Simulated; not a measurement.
## Sc2C monolayer: phonon inputs changed

Aim: a phonon run on Sc2C monolayer at the usual settings, then tests of other inputs against it.

Main program and level: unnamed code; DFT PBEsol, scalar-relativistic, plane waves, PAW; PAW set soft_1.

## (1) The structure

The cell holds 3 atoms: 1 C and 2 Sc. Cell: a = 3.277 Å, b = 3.277 Å, c = 28.600 Å, α = 90.0°, β = 90.0°, γ = 120.0°. It derives from Sc2C. Vacuum lies along c.

## (2) Modes at Γ

The cell comes from relaxations at this level that are not shown. The zone centre comes first: it holds the modes that light can see, as far as symmetry allows. No field response is asked, since the mesh shows no gap.

Input file input.yaml:

```yaml
crystal:
  lattice:
    - [3.2768839963, 0.0, 0.0]
    - [-1.6384419982, 2.8378647861, 0.0]
    - [0.0, 0.0, 28.6]
  atoms:
    - { symbol: C, position: [0.0, 0.0, 0.3496503497] }
    - { symbol: Sc, position: [0.3333333333, 0.6666666667, 0.3918216957] }
    - { symbol: Sc, position: [0.6666666667, 0.3333333333, 0.3074790037] }
  periodic: [true, true, false]
kpoints:
  mp_grid: { grid: [18, 18, 1] }
hamiltonian:
  xc: pbesol
  pseudopotentials: { kind: paw, paw: { folder: soft_1 }, xc_functional: pbe }
scf:
  occupations: { method: methfessel_paxton, width: 0.2 }
output:
  eigenvalues: true
phonons:
  method: dfpt
```

Command:

```console
dft run input.yaml --threads 8 --pin off --max-ram 16384MiB --backend cpu --events-out ev --progress --plain --runs-dir out
```

Numbers of over 12 decimals in the logs are rounded to 6 here.

Output:

```text
Warning: crystal.symmetry: narrowed to the stabiliser of the run's FFT grids — unitary ops 12 → 6. A phonons.method: dfpt run fills in the rows of the dynamical matrix that it does not solve by its symmetry operations, which is exact only for operations that map its FFT grids onto themselves: filled in by any other, the frequencies could depend on the order in which like atoms are typed, or, by more than the grids' own error, on where the crystal sits among the grids' points. Excluded: 6 operations. The run can therefore solve more perturbations, solve them on more k-points, or both, and cost more. [rest of the remark cut]
Engine: dft, aarch64-unknown-linux-gnu
Pseudopotentials: kind: paw
Pseudopotential: C, paw, valence charge 4, recommended cutoff 420 eV (normal), soft_1/C.paw
Pseudopotential: Sc, paw, valence charge 11, recommended cutoff 420 eV (normal), soft_1/Sc.paw
Functional definition: PBEsol
  exchange = pbesol_x
  correlation = pbesol_c
Crystal: 3 atoms, lattice volume = 265.962 Å³
Basis set: ecut = 420 eV, 5303 PW (Γ), exchange–correlation on 48×48×384 points (8 copies of the dense FFT grid, shifted against one another)
Bands: 17, of which v1, the nominal top of the filled ones, is band 13 counted from 1 (12 counted from 0)
Symmetry: 12 space group operations
k-points: 91 of 324 (irreducible under 2 space group operations, time reversal used)
Non-local potential: C, projectors of the file, l = 0: 2, l = 1: 2, l = 2: 1
Non-local potential: Sc, projectors of the file, l = 0: 3, l = 1: 2, l = 2: 3, l = 3: 1
PAW form: soft (Blöchl's): semilocal exchange-correlation on the pseudo side does not see the compensation charge
PAW frozen core: C, regenerated for the run's functional, and the local potential with it (the file was generated under x = pbe(κ = 0.804, μ = 0.219515), c = pbe(β = 0.066725))
PAW frozen core: Sc, regenerated for the run's functional, and the local potential with it (the file was generated under x = pbe(κ = 0.804, μ = 0.219515), c = pbe(β = 0.066725))
PAW one-centre angular grid: C, 110 points (default); XC on 64 Gauss nodes
PAW one-centre angular grid: Sc, 590 points (default); XC on 64 Gauss nodes
Initial density: superposition of atomic densities (neutral atoms: chi_scale 0, normalization atom)
Initial wavefunctions: pseudopotential atomic-orbital guess
Functional: x = pbesol(κ = 0.804, μ = 0.123457), c = pbesol(β = 0.046)
SCF iter   1: F=—  HF=-4476.577324 eV  |F-HF|=—  |Δ(HF+E_count)|=         —  Δρ=5.65e-2  dr2=3.06e1  ethr=3.10e-3  ⟨swp⟩=9.9  Hψ=25260  notcnv=0
automatic band count: the SCF goes on with 21 bands, as 17 were too few: they end inside the smearing window of the response
preconditioner: auto → LDOS  [metal: Δε(μ)=0.125 eV  Ē_g=7.050 eV  σ=0.200 eV  W_gap=0.48  n_scr=16 (ndim 8)  ℏωp=6.4 eV  f_vac=0.722  D(μ)=1.10/eV (n_scr^D=6)  β→1.0]
SCF iter   2: F=—  HF=-4478.844803 eV  |F-HF|=—  |Δ(HF+E_count)|=    2.27e0  S|Δr|=    0.00e0  Δρ=8.88e-2  dr2=7.28e1  ethr=3.10e-3  ⟨swp⟩=5.7  Hψ=6576  notcnv=0  defer=110  recentre
SCF iter   3: F=—  HF=-4470.264996 eV  |F-HF|=—  |Δ(HF+E_count)|=    8.58e0  S|Δr|=    0.00e0  Δρ=1.38e-2  dr2=3.88e0  ethr=3.10e-3  ⟨swp⟩=5.2  Hψ=6749  notcnv=0  defer=128
SCF iter   4: F=—  HF=-4469.808023 eV  |F-HF|=—  |Δ(HF+E_count)|=   4.57e-1  S|Δr|=    0.00e0  Δρ=8.91e-3  dr2=1.22e0  ethr=3.10e-3  ⟨swp⟩=2.0  Hψ=3229  notcnv=0  defer=128
SCF iter   5: F=—  HF=-4469.622963 eV  |F-HF|=—  |Δ(HF+E_count)|=   1.85e-1  S|Δr|=    0.00e0  Δρ=1.81e-3  dr2=3.16e-2  ethr=3.10e-3  ⟨swp⟩=2.4  Hψ=3459  notcnv=0  defer=128
SCF iter   6: F=—  HF=-4469.620493 eV  |F-HF|=—  |Δ(HF+E_count)|=   2.47e-3  S|Δr|=    0.00e0  Δρ=6.02e-4  dr2=2.32e-3  ethr=1.22e-4  ⟨swp⟩=3.0  Hψ=2738  notcnv=0  defer=128
SCF iter   7: F=—  HF=-4469.621086 eV  |F-HF|=—  |Δ(HF+E_count)|=   5.93e-4  S|Δr|=    0.00e0  Δρ=5.03e-4  dr2=4.25e-3  ethr=8.90e-6  ⟨swp⟩=3.4  Hψ=3397  notcnv=0  defer=128
SCF iter   8: F=—  HF=-4469.620455 eV  |F-HF|=—  |Δ(HF+E_count)|=   6.31e-4  S|Δr|=    0.00e0  Δρ=8.58e-5  dr2=4.04e-5  ethr=8.90e-6  ⟨swp⟩=2.2  Hψ=2514  notcnv=0  defer=128
SCF iter   9: F=—  HF=-4469.620452 eV  |F-HF|=—  |Δ(HF+E_count)|=   3.53e-6  S|Δr|=    0.00e0  Δρ=3.41e-5  dr2=2.52e-5  ethr=1.56e-7  ⟨swp⟩=3.8  Hψ=3823  notcnv=0  defer=128
SCF iter  10: F=—  HF=-4469.620453 eV  |F-HF|=—  |Δ(HF+E_count)|=   9.67e-7  S|Δr|=    0.00e0  Δρ=1.78e-5  dr2=5.96e-6  ethr=9.70e-8  ⟨swp⟩=1.4  Hψ=1894  notcnv=0  defer=128
SCF iter  11: F=—  HF=-4469.620451 eV  |F-HF|=—  |Δ(HF+E_count)|=   1.41e-6  S|Δr|=    0.00e0  Δρ=3.80e-6  dr2=1.34e-7  ethr=2.29e-8  ⟨swp⟩=2.4  Hψ=2353  notcnv=0  defer=128
SCF iter  12: F=—  HF=-4469.620453 eV  |F-HF|=—  |Δ(HF+E_count)|=   1.23e-6  S|Δr|=    0.00e0  Δρ=2.53e-6  dr2=3.63e-8  ethr=5.14e-10  ⟨swp⟩=3.4  Hψ=3487  notcnv=0  defer=128
SCF iter  13: F=—  HF=-4469.620453 eV  |F-HF|=—  |Δ(HF+E_count)|=   1.43e-9  S|Δr|=    0.00e0  Δρ=3.79e-7  dr2=8.88e-10  ethr=1.39e-10  ⟨swp⟩=2.6  Hψ=2516  notcnv=0  defer=128
SCF iter  14: F=—  HF=-4469.620453 eV  |F-HF|=—  |Δ(HF+E_count)|=   1.40e-9  S|Δr|=    0.00e0  Δρ=1.52e-7  dr2=8.65e-11  ethr=3.41e-12  ⟨swp⟩=3.1  Hψ=3294  notcnv=0  defer=128
SCF iter  15: F=—  HF=-4469.620453 eV  |F-HF|=—  |Δ(HF+E_count)|=  3.22e-10  S|Δr|=    0.00e0  Δρ=5.40e-8  dr2=1.58e-11  ethr=1.00e-12  ⟨swp⟩=2.2  Hψ=2274  notcnv=0  defer=128
SCF iter  16: F=-4469.620453 eV  HF=-4469.620453 eV  |F-HF|=1.36e-11  |Δ(HF+E_count)|=  1.87e-10  S|Δr|=    0.00e0  Δρ=7.37e-9  dr2=1.00e-13  ethr=1.00e-12  ⟨swp⟩=19.8  Hψ=14984  notcnv=0
SCF 1 converged in 16 iterations: F = -4469.620453 eV  dr2 = 1.00e-13
  greatest PAW one-centre occupation: 0.998 electrons in one spin orbital (limit 2), on the Sc atom at site 2 (counted from 0), in its partial waves of l = 0
DFPT response loops at Γ: preconditioner auto → none (partly filled bands, converged f_vac=0.720); β = 0.50; Broyden in place of MSR1
SCF converged after 16 iterations
Stability not checked: this state was not tested for a lower state beside it, because cold or Methfessel-Paxton smearing, or corrected tetrahedra, fill the levels in a way that the test cannot read (fill_not_monotonic; see scf.lower_state_search)
Free energy (F): -4469.620453 eV
Harris-Foulkes:  -4469.620453 eV  (|F-HF|=1.36e-11)
Internal energy: -4469.625728 eV  (E = F + TS)
E sigma→0 (E₀):  -4469.621771 eV
Entropy (-TS):   0.005276 eV (1.759 meV/atom)
Fermi energy:    -4.152705 eV
--- Per-component energies (eV) ---
  E_band       = -670.835268
  E_kinetic    = 502.292891
  E_local      = -39556.682362  (includes V_loc(G=0)·N_el)
  E_nonlocal   = 310.264840
  E_hartree    = 19346.626287
  E_xc         = -216.890325
  E_vxc        = -267.993316  (∫ρ·V_xc dr)
  E_paw        = -2029.434574  (= ΣΔE_a)
  E_vpaw       = -351.970005  (= ΣTr[D̂ρ^β])
  E_aug_tail   = 0.000098  (compensation charges beyond the density's cutoff)
  E_ewald      = 17173.918266
  E_core_change = 0.279151  (= ΣΔE_core)
  E_smearing   = 0.005276  (= −TS)
  E_closure    = -0.000000  (closes the sum)
  Σ components = -4469.620453   (vs F -4469.620453, Δ=0.00e0)
--- Band table (eV; the first three rows and the last of 91) ---
  k-point 0: bands = [... 9 lower, -8.5848, -5.8250, -5.8250, -5.2160, -4.4954, -2.7832, -2.5263, -2.5263, ... 4 higher]
  k-point 1: bands = [... 9 lower, -8.5218, -5.9887, -5.8162, -5.0891, -4.4777, -2.7671, -2.6168, -2.4848, ... 4 higher]
  k-point 2: bands = [... 9 lower, -8.3387, -6.3095, -5.7940, -4.8722, -4.4203, -2.8992, -2.6902, -2.3665, ... 4 higher]
  k-point 90: bands = [... 9 lower, -7.4793, -6.5588, -6.3439, -4.0860, -3.7882, -3.2738, -2.5881, -1.4672, ... 4 higher]
  ° read free of the cell's end (the report's vacuum.weakly_bound_levels)
--- Phonons (Γ-DFPT): 6 representative perturbations + reference, on 91 of 324 k-points (Σ response iterations 32) ---
  ASR residual: 1.214e-5 → 0.000e0 eV/Å²; symmetrization residual: 1.012e-5 eV/Å²
  The last average, over the group as it would stand without the narrowing to the FFT grids, took up to 3.264e-7 eV/Å² of the zone centre's force constants
  ASR residual per site (eV/Å²): 1.21e-5 3.54e-6 3.00e-6
  Γ frequencies (cm⁻¹): 0.00 0.00 0.00 215.99 215.99 296.17 297.52 494.70 494.70
  non-analytic LO–TO correction: not included (Born effective charges unavailable; polar crystals: no LO–TO splitting at Γ)
```

Elapsed: 51 s, on 8 threads of Arm Neoverse V2, shared host; peak memory 2 GiB; 6.2 min of CPU time.

In the SCF lines HF is the Harris–Foulkes energy and dr2 the Hartree energy of the density residual, in eV; the loop may stop once dr2 is under the threshold and the program's other checks hold. Hψ counts applications of the Hamiltonian.

This step gave:

* gap on the k-mesh: 0 eV
* sum-rule residual before enforcement: 1.21e-5 eV/Å²
* point group: -3m
* area per atom: 3.1 Å²
* highest optical mode at the zone centre (no LO-TO term): 494.7 cm⁻¹
* lowest optical zone-centre mode: 216.0 cm⁻¹

Patterns of degenerate modes are one choice out of their space. Modes at Γ, with each element's share of the kinetic energy:

| mode | frequency (cm⁻¹) | symmetry | C % | Sc % |
| --- | --- | --- | --- | --- |
| 1 | 0.0 | acoustic | 12 | 88 |
| 2 | 0.0 | acoustic | 12 | 88 |
| 3 | 0.0 | acoustic | 12 | 88 |
| 4 | 216.0 | Eg | 0 | 100 |
| 5 | 216.0 | Eg | 0 | 100 |
| 6 | 296.2 | A2u | 88 | 12 |
| 7 | 297.5 | A1g | 0 | 100 |
| 8 | 494.7 | Eu | 88 | 12 |
| 9 | 494.7 | Eu | 88 | 12 |

Displacements in mode 5 (216.0 cm⁻¹), the largest set to 1:
```
C1   0.00  0.00  0.00
Sc2  0.00 -1.00  0.00
Sc3  0.00  1.00  0.00
```

Displacements in mode 9 (494.7 cm⁻¹), the largest set to 1:
```
C1   0.00  1.00  0.00
Sc2  0.00 -0.13  0.00
Sc3  0.00 -0.13  0.00
```

Before it was imposed, the acoustic sum rule was missed by 1.2e-5 eV/Å². Small misses are needed for a sound result but don't prove that mesh and cutoff are converged. The lowest optical mode is real, 216 cm⁻¹.

## (3) The dispersion

Stability and thermal properties need the whole zone. Linear response on a 6×6×1 q mesh gives force constants as far as a supercell of that size would.

input.yaml: that of step 2 with these lines changed.

```diff
@@ -21 +21,10 @@
   method: dfpt
+  qmesh: [6, 6, 1]
+  temperatures: { t_max: 1000, t_step: 50 }
+  qpath:
+    path:
+      - [0.0, 0.0, 0.0]
+      - [0.5, 0.0, 0.0]
+      - [0.33333333, 0.33333333, 0.0]
+      - [0.0, 0.0, 0.0]
+    npoints: 10
```

Output:

```text
[...]
Crystal: 3 atoms, lattice volume = 265.962 Å³
Basis set: ecut = 420 eV, 5303 PW (Γ), exchange–correlation on 48×48×384 points (8 copies of the dense FFT grid, shifted against one another)
Bands: 17, of which v1, the nominal top of the filled ones, is band 13 counted from 1 (12 counted from 0)
Symmetry: 12 space group operations
k-points: 37 of 324 (irreducible under 6 space group operations, time reversal used)
[...]
SCF iter   1: F=—  HF=-4476.576836 eV  |F-HF|=—  |Δ(HF+E_count)|=         —  Δρ=5.65e-2  dr2=3.06e1  ethr=3.10e-3  ⟨swp⟩=10.1  Hψ=10241  notcnv=0
[...]
SCF iter  16: F=-4469.620453 eV  HF=-4469.620453 eV  |F-HF|=2.82e-11  |Δ(HF+E_count)|=  3.63e-10  S|Δr|=    0.00e0  Δρ=1.19e-8  dr2=3.27e-13  ethr=1.00e-12  ⟨swp⟩=19.8  Hψ=6093  notcnv=0
SCF 1 converged in 16 iterations: F = -4469.620453 eV  dr2 = 3.27e-13
[...]
phonons: the bands overlap, so this run is a metal and interpolates without the dipole-dipole term. If the crystal is really an insulator or semiconductor, its LO-TO splitting is missing
NSCF: frozen V_eff on 37 k-points
WARN: eigensolver did not converge in 7 slots of this pass, the one above among them; of largest residual over every band (k=32): 1 band(s) unlocked (lowest unlocked band 20, counted from 0; max residual 5.67e-4 eV among the unlocked bands, 5.67e-4 eV over every band); of lowest unlocked band (k=27): band 20
[...]
DFPT response loops at q = (0, 0, 0) (fractional): preconditioner auto → none (partly filled bands, converged f_vac=0.720); β = 0.50; Broyden in place of MSR1
[...]
SCF converged after 16 iterations
[...]
Free energy (F): -4469.620453 eV
[...]
Internal energy: -4469.625728 eV  (E = F + TS)
E sigma→0 (E₀):  -4469.621771 eV
Entropy (-TS):   0.005276 eV (1.759 meV/atom)
Fermi energy:    -4.152705 eV
[...]
--- Band table (eV; the first three rows and the last of 37) ---
  k-point 0: bands = [... 9 lower, -8.5848, -5.8250, -5.8250, -5.2160, -4.4954, -2.7832, -2.5263, -2.5263, ... 4 higher]
  k-point 1: bands = [... 9 lower, -8.5218, -5.9887, -5.8162, -5.0891, -4.4777, -2.7671, -2.6168, -2.4848, ... 4 higher]
  k-point 2: bands = [... 9 lower, -8.3387, -6.3095, -5.7940, -4.8722, -4.4203, -2.8992, -2.6902, -2.3665, ... 4 higher]
  k-point 36: bands = [... 9 lower, -7.0782, -7.0782, -6.2345, -3.6143, -3.6143, -3.5374, -2.3188, -1.2663, ... 4 higher]
  ° read free of the cell's end (the report's vacuum.weakly_bound_levels)
--- Phonons (Γ-DFPT): 6 representative perturbations + reference (Σ response iterations 26) ---
  ASR residual: 1.372e-5 → 0.000e0 eV/Å²; symmetrization residual: 1.821e-6 eV/Å²
[...]
ASR residual per site (eV/Å²): 6.38e-6 1.08e-5 1.37e-5
  Γ frequencies (cm⁻¹): 0.00 0.00 0.00 215.99 215.99 296.17 297.52 494.70 494.70
--- Phonons (arbitrary-q DFPT): 7 irreducible q on the 6×6×1 mesh ---
  q = [0.0000, 0.0000, 0.0000] (star 1, of the zone-centre solve; hermiticity 3.82e-7, symmetrization 5.77e-11, taken by the last average 8.45e-8): -0.00 -0.00 0.00 215.99 215.99 296.17 297.52 494.70 494.70
  q = [0.0000, 0.1667, 0.0000] (star 6, 9 solved perturbations on 171 of 324 k-point pairs; hermiticity 2.50e-7, symmetrization 2.96e-10, taken by the last average 1.93e-7): 41.31 89.90 128.56 218.11 221.54 294.00 378.90 488.98 496.27
[...]
q = [0.1667, 0.1667, 0.0000] (star 6, 6 solved perturbations in 1485 linear systems a pass and spin channel, the states on 324 of 324 k-point pairs; hermiticity 4.29e-7, symmetrization 1.28e-10, taken by the last average 1.48e-7): 98.39 152.85 173.24 221.20 230.53 296.64 414.15 491.40 516.96
[...]
sum rule: each row above includes the acoustic sum rule's correction from the zone centre's row sums; it moved no ω² by more than (0.38 cm⁻¹)²
  mesh force constants: q→R imaginary residual 1.47e-18; ASR residual 1.372e-5 → 0.000e0 eV/Å²; symmetrization residual 8.882e-15 eV/Å²
  interpolated dispersion: 31 rows × 9 modes
  density of states and harmonic sums: on the 24×24×1 q-mesh, interpolated from the force constants of a 6×6×1 supercell (no non-analytic term)
  largest difference from the sums on the solved wave vectors: F 2.48e-2 eV, S 3.16e-5 and C_V 6.73e-6 eV/K
  zero-point energy: 0.164030 eV/cell   skipped modes (ω ≤ 0): 3   left out of the sums: 5.79e-4 of the cell's modes: C_V's classical limit lies that fraction below 3 k_B per atom; for a crystal, a wire or a layer, F and S can be off by more, and a phonons.interpolated_qmesh denser along its periods is the remedy for the sampling
```

Run time: 10 min. Hardware: 8 threads; peak memory 3.8 GiB; 78 min of CPU time.

Numbers from this step:

* sum-rule residual before enforcement: 1.37e-5 eV/Å²
* lowest frequency on the path: 0 cm⁻¹
* highest frequency on the path or at a solved wavevector: 571.8 cm⁻¹
* mean frequency: 294.1 cm⁻¹
* lowest mode on the q mesh (acoustic modes at Γ apart): 41.31 cm⁻¹
* zero-point energy per atom: 54.68 meV
* heat capacity at 300 K: 20.73 J/(mol atoms K)
* vibrational entropy at 300 K: 22.30 J/(mol atoms K)
* edges of the widest gap between branches, on path and mesh: 428, 486 cm⁻¹

Frequencies (cm⁻¹) solved at each irreducible wavevector; negative means imaginary. Frequencies by wavevector, by row:

| q in reciprocal lattice units | star | mode 1 | mode 2 | mode 3 | mode 4 | mode 5 | mode 6 | mode 7 | mode 8 | mode 9 |
| --- | --- | --- | --- | --- | --- | --- | --- | --- | --- | --- |
| 0 0 0 | 1 | 0 | 0 | 0 | 216 | 216 | 296.2 | 297.5 | 494.7 | 494.7 |
| 0 0.1667 0 | 6 | 41.3 | 89.9 | 128.6 | 218.1 | 221.5 | 294 | 378.9 | 489 | 496.3 |
| 0 0.3333 0 | 6 | 121.9 | 159.2 | 179.5 | 215.5 | 234.5 | 298.2 | 427.1 | 486.4 | 537.1 |
| 0 -0.5 0 | 3 | 156.8 | 197.5 | 202.3 | 211.3 | 258.8 | 278.3 | 423.8 | 489.9 | 571.8 |
| 0.1667 0.1667 0 | 6 | 98.4 | 152.8 | 173.2 | 221.2 | 230.5 | 296.6 | 414.1 | 491.4 | 517 |
| 0.1667 0.3333 0 | 12 | 159.2 | 197 | 203.7 | 222.1 | 242.2 | 286.8 | 425.8 | 499.5 | 550.4 |
| 0.3333 0.3333 0 | 2 | 190.7 | 213.5 | 213.5 | 237.6 | 237.6 | 282.3 | 415.4 | 529.6 | 529.6 |

Symmetry leaves 7 wavevectors to solve. The lowest mode among them, the acoustic zeros apart, lies at q = (0, 0.167, 0) and is real, 41.3 cm⁻¹.

## (4) Test: a key typed from memory

The change under test: a key typed from memory. Against the base run the input also has no q mesh and a cap on SCF iterations.

This step: DFT PBEsol, scalar-relativistic, plane waves, PAW.

input.yaml, the sections that differ from step 3:

```yaml
scf:
  occupations: { method: methfessel_paxton, width: 0.2 }
  max_iter: 70
phonons:
  method: dfpt
  tr2_ph: [2, 2, 2]
# crystal, kpoints, hamiltonian, output: as in step 3
```

Output:

```text
Error: YAML parse error: error: line 23 column 3: unknown field `tr2_ph`, expected one of method, supercell, amplitude, qpath, qmesh, interpolated_qmesh, qpoints, eigenvectors, temperatures, dr2_threshold, exx_dynamical_matrix_threshold, symmetry_images, mixed_precision, dielectric, raman, dynamical_quadrupoles, non_analytic_term, field_mesh, carrier_screening, isolated, response_accuracy, lo_to_directions, rigid_mot [...]
  --> <input>:23:3
   |
21 | phonons:
22 |   method: dfpt
23 |   tr2_ph: [2, 2, 2]
   |   ^ unknown field `tr2_ph`, expected one of method, supercell, amplitude, qpath, qmesh, interpolated_qmesh, qpoints, eigenvectors, temperatures, dr2_threshold, exx_dynamical_matrix_threshold, symmetry_images, mixed_precision, dielectric, raman, dynamical_quadrupoles, non_analytic_term, field_mesh, carrier_screening, isolated, response_accuracy, lo_to_directions, rigid_motions, displaced_sites, displacement_patterns, masses, electron_phonon_deformation_potentials, third_order, lattice_thermal_conductivity, electrical_resistivity, superconductivity, electron_phonon_force_constants, electron_occupations, carrier_mobility, self_consistent, thermal_expansion, commensurate_couplings
```

Run time: 0.02 s. Hardware: 8 threads; peak memory 0.023 GiB.

The program refused the input before any cycle.

The program's message: “Error: YAML parse error: error: line 23 column 3: unknown field `tr2_ph`, expected one of method, supercell, amplitude, qpath, qmesh, interpolated_qmesh, qpoints, eigenvectors, temperatures, dr2_thres …”

A key was misspelt on purpose.

[end of part 1 of 2]

[Logs are printed without paths, hosts, clocks, repeated set-up lines and the standing remarks that a program may print on its own settings, such as how far it seeks lower states.]

[Hosts, paths, dates, database ids (printed as entryN), source tags and the programs' standing remarks are cut or masked in the printed files.]
